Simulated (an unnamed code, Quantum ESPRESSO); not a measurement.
# bismuthene, 1 layer in an electric field, part 2 of 6

Wanted: polarisability and gap of bismuthene, 1 layer against a perpendicular field.

Quantum ESPRESSO 7.5; plane-wave DFT, PBE, GBRV ultrasoft pseudopotentials; geometry and cross-check by the unnamed code with PAW datasets.

So far: Set-up; Geometry from the unnamed code.

## (3) SCF with pw.x: no field

The zero-field run is the reference. tefield and dipfield are on already, so that all runs share k-points and boundary.

Level of this step: plane-wave DFT, PBE, GBRV ultrasoft pseudopotentials (Quantum ESPRESSO 7.5).

Input file f0.in:

```
&control
  prefix = 'f0'
  outdir = './out'
  pseudo_dir = './pseudo'
  calculation = 'scf'
  tprnfor = .true.
  tefield = .true.
  dipfield = .true.
/
&system
  ibrav = 0
  nat = 2
  ntyp = 1
  ecutwfc = 40
  ecutrho = 200
  occupations = 'smearing'
  smearing = 'fd'
  degauss = 0.004
  edir = 3
  emaxpos = 0.97
  eopreg = 0.04
  eamp = 0.0
/
&electrons
  conv_thr = 1e-09
  mixing_beta = 0.4
  electron_maxstep = 120
  mixing_mode = 'plain'
/
ATOMIC_SPECIES
  Bi  208.9804  bi_pbe_v1.uspp.F.UPF
CELL_PARAMETERS angstrom
  4.34877137279949 -0.00000000000000 0.00000000000000
  -2.17438568639975 3.76614648409489 -0.00000000000000
  0.00000000000000 0.00000000000000 18.74000000000000
ATOMIC_POSITIONS crystal
  Bi  0.666666666667 0.333333333333 0.454114182466
  Bi  0.333333333333 0.666666666667 0.545885817534
K_POINTS automatic
  6 6 1 0 0 0
```

Run with:

```bash
OMP_NUM_THREADS=1 mpirun -n 4 pw.x -nk 2 -in f0.in > f0.out
```

The program printed:

```text
Program PWSCF v.7.5 starts
[citation notice left out]

     Parallel version (MPI & OpenMP), running on       4 processor cores
     Number of MPI processes:                 4
     Threads/MPI process:                     1

     MPI processes distributed on     1 nodes
[...]
Current dimensions of program PWSCF are:
     Max number of different atomic species (ntypx) = 10
     Max number of k-points (npk) =  40000
     Max angular momentum in pseudopotentials (lmaxx) =  4
     Presently no symmetry can be used with electric field

     K-points division:     npool     =       2
     R & G space division:  proc/nbgrp/npool/nimage =       2
     Subspace diagonalization in iterative solution of the eigenvalue problem:
     a serial algorithm will be used

     Parallelization info
     --------------------
     sticks:   dense  smooth     PW     G-vecs:    dense   smooth      PW
     Min         465     372    120                49474    35444    6266
     Max         466     373    121                49475    35463    6269
     Sum         931     745    241                98949    70907   12535

     Using Slab Decomposition

     bravais-lattice index     =            0
     lattice parameter (alat)  =       8.2180  a.u.
     unit-cell volume          =    2071.2378 (a.u.)^3
     number of atoms/cell      =            2
     number of atomic types    =            1
     number of electrons       =        30.00
     number of Kohn-Sham states=           19
     kinetic-energy cutoff     =      40.0000  Ry
     charge density cutoff     =     200.0000  Ry
     scf convergence threshold =      1.0E-09
     mixing beta               =       0.4000
     number of iterations used =            8  plain     mixing
     Exchange-correlation= SLA  PW   PBE  PBE
                           (   1   4   3   4   0   0   0)

     celldm(1)=   8.217987  celldm(2)=   0.000000  celldm(3)=   0.000000
     celldm(4)=   0.000000  celldm(5)=   0.000000  celldm(6)=   0.000000

     crystal axes: (cart. coord. in units of alat)
               a(1) = (   1.000000  -0.000000   0.000000 )
               a(2) = (  -0.500000   0.866025  -0.000000 )
               a(3) = (   0.000000   0.000000   4.309263 )

     reciprocal axes: (cart. coord. in units 2 pi/alat)
               b(1) = (  1.000000  0.577350 -0.000000 )
               b(2) = (  0.000000  1.154701 -0.000000 )
               b(3) = (  0.000000  0.000000  0.232058 )

     PseudoPot. # 1 for Bi read from file:
     ./pseudo/bi_pbe_v1.uspp.F.UPF
     Pseudo is Ultrasoft + core correction, Zval = 15.0
     Generated by new atomic code, or converted to UPF format
     Using radial grid of  899 points,  6 beta functions with:
                l(1) =   0
                l(2) =   0
                l(3) =   1
                l(4) =   1
                l(5) =   2
                l(6) =   2
     Q(r) pseudized with  6 coefficients,  rinner =    1.000   1.000   1.000
                                                       1.000   1.000

     atomic species   valence    mass     pseudopotential
     Bi               15.00   208.98040     Bi( 1.00)

     No symmetry found

   Cartesian axes

     site n.     atom                  positions (alat units)
         1        Bi     tau(   1) = (   0.5000000   0.2886751   1.9568975  )
         2        Bi     tau(   2) = (  -0.0000000   0.5773503   2.3523656  )

     number of k points=    20  Fermi-Dirac smearing, width (Ry)=  0.0040
                       cart. coord. in units 2pi/alat
        k(    1) = (   0.0000000   0.0000000   0.0000000), wk =   0.0555556
        k(    2) = (   0.0000000   0.1924501   0.0000000), wk =   0.1111111
        k(    3) = (   0.0000000   0.3849002   0.0000000), wk =   0.1111111
        k(    4) = (   0.0000000  -0.5773503   0.0000000), wk =   0.0555556
        k(    5) = (   0.1666667   0.0962250   0.0000000), wk =   0.1111111
        k(    6) = (   0.1666667   0.2886751   0.0000000), wk =   0.1111111
        k(    7) = (   0.1666667   0.4811252   0.0000000), wk =   0.1111111
        k(    8) = (   0.1666667  -0.4811252   0.0000000), wk =   0.1111111
        k(    9) = (   0.1666667  -0.2886751   0.0000000), wk =   0.1111111
        k(   10) = (   0.1666667  -0.0962250   0.0000000), wk =   0.1111111
[...]
k(   20) = (  -0.5000000  -0.8660254   0.0000000), wk =   0.0555556

     Dense  grid:    98949 G-vectors     FFT dimensions: (  40,  40, 160)

     Smooth grid:    70907 G-vectors     FFT dimensions: (  36,  36, 144)

     Check: negative core charge=   -0.000006

     Initial potential from superposition of free atoms

     starting charge      27.9999, renormalised to      30.0000

     negative rho (up, down):  9.056E-02 0.000E+00

     Adding external electric field

     Computed dipole along edir(3) :
        Dipole                0.0000 Ry au,          0.0000 Debye
        Dipole field          0.0000 Ry au,

        Potential amp.       -0.0000 Ry
        Total length         33.9969 bohr

     Starting wfcs are   18 randomized atomic wfcs +    1 random wfcs

     Self-consistent Calculation

     iteration #  1     ecut=    40.00 Ry     beta= 0.40
     Davidson diagonalization with overlap
     ethr =  1.00E-02,  avg # of iterations =  8.3

     negative rho (up, down):  8.422E-02 0.000E+00

     Adding external electric field

     Computed dipole along edir(3) :
        Dipole               -0.0026 Ry au,         -0.0065 Debye
        Dipole field         -0.0000 Ry au,

        Potential amp.        0.0011 Ry
        Total length         33.9969 bohr

     total energy              =    -370.39613444 Ry
     estimated scf accuracy    <       1.46028480 Ry

     iteration #  2     ecut=    40.00 Ry     beta= 0.40
[...]
negative rho (up, down):  8.510E-02 0.000E+00

[...]
Dipole                0.0045 Ry au,          0.0115 Debye
[...]
total energy              =    -370.49362193 Ry
     estimated scf accuracy    <       0.13125644 Ry

     iteration #  3     ecut=    40.00 Ry     beta= 0.40
[...]
negative rho (up, down):  8.658E-02 0.000E+00

[...]
Dipole               -0.0181 Ry au,         -0.0460 Debye
[...]
total energy              =    -370.52578241 Ry
     estimated scf accuracy    <       0.00581745 Ry

     iteration #  4     ecut=    40.00 Ry     beta= 0.40
[...]
negative rho (up, down):  8.688E-02 0.000E+00

[...]
Dipole                0.0174 Ry au,          0.0442 Debye
[...]
total energy              =    -370.52722500 Ry
     estimated scf accuracy    <       0.00173414 Ry

     iteration #  5     ecut=    40.00 Ry     beta= 0.40
[...]
negative rho (up, down):  8.792E-02 0.000E+00

[...]
Dipole               -0.0019 Ry au,         -0.0047 Debye
[...]
total energy              =    -370.52718934 Ry
     estimated scf accuracy    <       0.00131427 Ry

     iteration #  6     ecut=    40.00 Ry     beta= 0.40
[...]
negative rho (up, down):  8.795E-02 0.000E+00

[...]
Dipole               -0.0003 Ry au,         -0.0007 Debye
[...]
total energy              =    -370.52731610 Ry
     estimated scf accuracy    <       0.00013218 Ry

     iteration #  7     ecut=    40.00 Ry     beta= 0.40
[...]
c_bands:  1 eigenvalues not converged
[...]
negative rho (up, down):  8.794E-02 0.000E+00

[...]
Dipole                0.0002 Ry au,          0.0005 Debye
[...]
total energy              =    -370.52733537 Ry
     estimated scf accuracy    <       0.00000567 Ry

     iteration #  8     ecut=    40.00 Ry     beta= 0.40
[...]
negative rho (up, down):  8.800E-02 0.000E+00

[...]
Dipole                0.0000 Ry au,          0.0001 Debye
[...]
total energy              =    -370.52733793 Ry
     estimated scf accuracy    <       0.00000194 Ry

     iteration #  9     ecut=    40.00 Ry     beta= 0.40
[...]
negative rho (up, down):  8.800E-02 0.000E+00

[...]
Dipole                0.0000 Ry au,          0.0001 Debye
[...]
total energy              =    -370.52733818 Ry
     estimated scf accuracy    <       0.00000010 Ry

     iteration # 10     ecut=    40.00 Ry     beta= 0.40
[...]
negative rho (up, down):  8.801E-02 0.000E+00

[...]
Dipole                0.0000 Ry au,          0.0000 Debye
[...]
total energy              =    -370.52733823 Ry
     estimated scf accuracy    <          4.7E-09 Ry

     iteration # 11     ecut=    40.00 Ry     beta= 0.40
[...]
negative rho (up, down):  8.801E-02 0.000E+00

[...]
Dipole                0.0000 Ry au,          0.0000 Debye
[...]
total energy              =    -370.52733821 Ry
     estimated scf accuracy    <       0.00000003 Ry

     iteration # 12     ecut=    40.00 Ry     beta= 0.40
[...]
negative rho (up, down):  8.801E-02 0.000E+00

[...]
Dipole                0.0000 Ry au,          0.0001 Debye
[...]
End of self-consistent calculation

          k = 0.0000 0.0000 0.0000 (  8885 PWs)   bands (ev):

   -23.5970 -23.5970 -23.4712 -23.4712 -23.4483 -23.2977 -23.2977 -23.2817
   -23.1859 -23.1859 -13.3220  -9.4169  -1.7407  -1.0213  -1.0213  -0.4652
     1.5481   1.5481   2.6142

          k = 0.0000 0.1925 0.0000 (  8860 PWs)   bands (ev):

   -23.5936 -23.5752 -23.4710 -23.4572 -23.4385 -23.3071 -23.3014 -23.2852
   -23.2140 -23.1874 -13.0800  -9.5299  -2.6944  -1.7116  -1.5065   0.2604
     1.4293   1.9349   2.9553

          k = 0.0000 0.3849 0.0000 (  8844 PWs)   bands (ev):

   -23.5867 -23.5171 -23.4742 -23.4209 -23.4061 -23.3343 -23.3234 -23.2973
   -23.2747 -23.1904 -12.4222 -10.0068  -3.8231  -2.1709  -2.1588  -0.0054
     1.6838   2.2061   3.6942

          k = 0.0000-0.5774 0.0000 (  8874 PWs)   bands (ev):

   -23.5832 -23.4830 -23.4579 -23.3789 -23.3720 -23.3696 -23.3547 -23.3507
   -23.2809 -23.1920 -11.8384 -10.5507  -4.0448  -2.6417  -2.4306   0.3770
     1.2178   2.2118   3.8514

          k = 0.1667 0.0962 0.0000 (  8860 PWs)   bands (ev):

   -23.5936 -23.5752 -23.4710 -23.4572 -23.4385 -23.3071 -23.3014 -23.2852
   -23.2140 -23.1874 -13.0800  -9.5299  -2.6944  -1.7116  -1.5065   0.2604
     1.4293   1.9349   2.9553

          k = 0.1667 0.2887 0.0000 (  8826 PWs)   bands (ev):

   -23.5885 -23.5343 -23.4630 -23.4504 -23.4086 -23.3320 -23.3037 -23.2936
   -23.2610 -23.1911 -12.6239  -9.8321  -3.4002  -2.7548  -1.7675   0.7586
     1.2815   2.0978   3.5345

[...]
the Fermi energy is    -0.7243 ev

!    total energy              =    -370.52733823 Ry
     estimated scf accuracy    <          1.9E-10 Ry
     smearing contrib. (-TS)   =      -0.00002311 Ry
     internal energy E=F+TS    =    -370.52731511 Ry

     The total energy is F=E-TS. E is the sum of the following terms:
     one-electron contribution =    -873.81271422 Ry
     hartree contribution      =     443.52753279 Ry
     xc contribution           =    -129.18156173 Ry
     ewald contribution        =     188.93942804 Ry
     electric field correction =       0.00000000 Ry

     convergence has been achieved in  12 iterations

     negative rho (up, down):  8.801E-02 0.000E+00

     Forces acting on atoms (cartesian axes, Ry/au):

     atom    1 type  1   force =    -0.00000075   -0.00000151   -0.00039002
     atom    2 type  1   force =     0.00000075    0.00000151    0.00039002

     Total force =     0.000552     Total SCF correction =     0.000044

[...]
=------------------------------------------------------------------------------=
   JOB DONE.
=------------------------------------------------------------------------------=
```

Numbers from this step:

| Quantity | Value |
| --- | --- |
| free energy | -5041.2813 eV |
| energy at zero smearing | -5041.2811 eV |
| Fermi energy | -0.7243 eV |
| dipole along the normal | 2.08e-5 e·Å |
| valence top, on the run's zero | -1.021 eV |
| conduction bottom, on the run's zero | -0.4652 eV |
| gap by band count | 0.5561 eV |

The run needed 12 iterations to bring the estimated error under 1e-09 Ry; the largest force on any atom, held or free, is 0.01 eV/Å.

## (4) Potential by pp.x

The vacuum level is read from the electrostatic potential (plot_num = 11), averaged over planes.

Input file f0.pot.in:

```
&inputpp
  prefix = 'f0'
  outdir = './out'
  filplot = 'f0.pot.dat'
  plot_num = 11
/
```

Run with:

```bash
OMP_NUM_THREADS=1 mpirun -n 4 pp.x -in f0.pot.in > f0.pot.out
```

This step gave:

```
slope of the potential above                                          : 1.90e-4 eV/Å
upper vacuum line continued to the top atoms, over the valence top    : 4.190 eV
slope of the potential below                                          : -1.57e-4 eV/Å
lower vacuum line continued to the bottom atoms, over the valence top : 4.190 eV
vacuum level at the upper face over the valence top of the mesh       : 4.191 eV
vacuum level at the lower face over the valence top of the mesh       : 4.191 eV
```

The vacuum is flat to 0.2 meV/Å, so its level is well defined. Inside the slab the curve depends on the local part of the pseudopotentials; only the vacuum level has a meaning of its own.

(Part 2 of 6 ends here.)

[Logs are printed without paths, hosts, clocks, repeated set-up lines and the standing remarks that a program may print on its own settings, such as how far it seeks lower states.]

[Hosts, paths, dates, database ids (printed as entryN), source tags and the programs' standing remarks are cut or masked in the printed files.]

[Maps of the electrostatic potential energy from the unnamed code leave out the sawtooth potential of an applied field or a dipole correction, so their vacuum need not be flat; planar profiles and work functions include it.]
